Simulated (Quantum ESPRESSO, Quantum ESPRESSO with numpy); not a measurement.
# Sc2AsP (invented, CuAu-ordered zincblende type): |S| of holes against n = N_ionised, fitted and tested on a withheld row

System: Sc2AsP (invented, CuAu-ordered zincblende type), 1 P, 1 As and 2 Sc in the cell, space group P-4m2. Cell as run: a = 4.219, b = 4.219, c = 5.929 Å, angles 90.0, 90.0, 90.0°, 4 atoms. From the study “Sc2AsP (invented, CuAu-ordered zincblende type): polar coupling, polarons and model mobilities”.

Method: DFT PBEsol, scalar-relativistic, plane waves, GBRV ultrasoft pseudopotentials (Quantum ESPRESSO 7.5). Settings shared by all rows: cutoff 40 Ry, fixed occupations. The continuum model cannot tell whether a carrier traps itself on a few atoms, as holes do in many halides and oxides. Two models stand side by side: the polaron model dresses the carrier and counts polar modes alone, while the relaxation-time model keeps the bare mass and adds acoustic and impurity scattering, so their mobilities need not agree. Hellwarth's formula also reads low where kT is well under the phonon energy, by about 3kT/2ħω. These are closed-form models on parabolic, isotropic bands, good for trends.

Parabolic valleys; elastic rates added, polar scattering with in-scattering (Rode's ladder).

Results; the value marked ? is withheld:

```tsv
n = N_ionised (cm⁻³)	|S| of holes (μV/K)
1.000e15	1315
1.000e16	?
1.000e17	919
1.000e18	724
1.000e19	534
1.000e20	344
```

**Question.** Choose a law, fit it, and give the withheld |S| of holes (n = N_ionised = 1.000e16 cm⁻³).

**Law.** For a non-degenerate semiconductor the Seebeck coefficient moves by (k/e) ln 10 = 198 μV/K for each decade of carriers, a straight line in log10 n. Only rows with |S| over 200 μV/K (a picked bound, near the onset of degeneracy) and past any maximum of |S| are used. In symbols, S = c0 + c1 log10 n, with |S| of holes in μV/K.

**Fit.** Least squares on 5 rows: the means are 17.8 for log10 n and 767.2 for the value; the sums about the means are Sxx = 14.8 and Sxy = -2874.8. So c1 = Sxy/Sxx = -194.24 and c0 = 767.2 − c1 × 17.8 = 4224.73.

```tsv
n = N_ionised (cm⁻³)	log10 n	computed	fit	computed − fit
1.000e15	15	1315	1311.1	3.9
1.000e17	17	919	922.6	-3.6
1.000e18	18	724	728.4	-4.4
1.000e19	19	534	534.2	-0.2
1.000e20	20	344	339.9	4.1
```

The slope is -194 μV/K a decade, 98 % of the non-degenerate 198.

**Prediction.** At n = N_ionised = 1.000e16 cm⁻³, log10 n = 16, so the law predicts 1116.9 μV/K. The computed value is 1117 μV/K, within one unit of its last digit of the prediction. The row lies between fitted rows, so this is an interpolation. The miss is of the size of the rounding of the printed values.

Wall times in the study that this comes from, which may hold more runs than are used here (PBEsol, Sc2AsP, 4 atoms, cutoff 40 Ry), on shared hosts:

| program | run | k-mesh | dense mesh | hardware | runs | wall time |
| --- | --- | --- | --- | --- | --- | --- |
| Quantum ESPRESSO's pw.x | SCF | 4×4×4 | – | 4 MPI ranks of Arm Neoverse V2 | 1 | 15 s |
| Quantum ESPRESSO's pw.x | cell relaxation | 6×6×4 | – | 4 MPI ranks of Arm Neoverse V2 | 1 | 5.3 min |
| Quantum ESPRESSO's pw.x | SCF | 6×6×4 | – | 4 MPI ranks of Arm Neoverse V2 | 1 | 19 s |
| Quantum ESPRESSO's pw.x | states at fixed density | 14×14×10 | 14×14×10 | 4 MPI ranks of Arm Neoverse V2 | 1 | 66 s |
| Quantum ESPRESSO's pw.x | bands at fixed density | – | – | 4 MPI ranks of Arm Neoverse V2 | 8 | 2.1 to 69 s each |
| Quantum ESPRESSO's pw.x | relaxation of atoms | 4×4×4 | – | 4 MPI ranks of Arm Neoverse V2 | 6 | 9.1 to 46 s each |
| Quantum ESPRESSO's ph.x | phonons by linear response | 6×6×4 | – | 4 MPI ranks of Arm Neoverse V2 | 1 | 9.7 min |
| Quantum ESPRESSO's dynmat.x | zone-centre modes, IR and Raman | 6×6×4 | – | 1 thread of Arm Neoverse V2 | 3 | 0.46 to 0.47 s each |

Each time is that of one step. Some steps read the files of earlier runs, which need not all be listed here.

[Launcher and loader lines and one remark on files are left out of these logs.]

[Logs are printed without paths, hosts, clocks, repeated set-up lines and the standing remarks that a program may print on its own settings, such as how far it seeks lower states.]

[Hosts, paths, dates, database ids (printed as entryN), source tags and the programs' standing remarks are cut or masked in the printed files.]
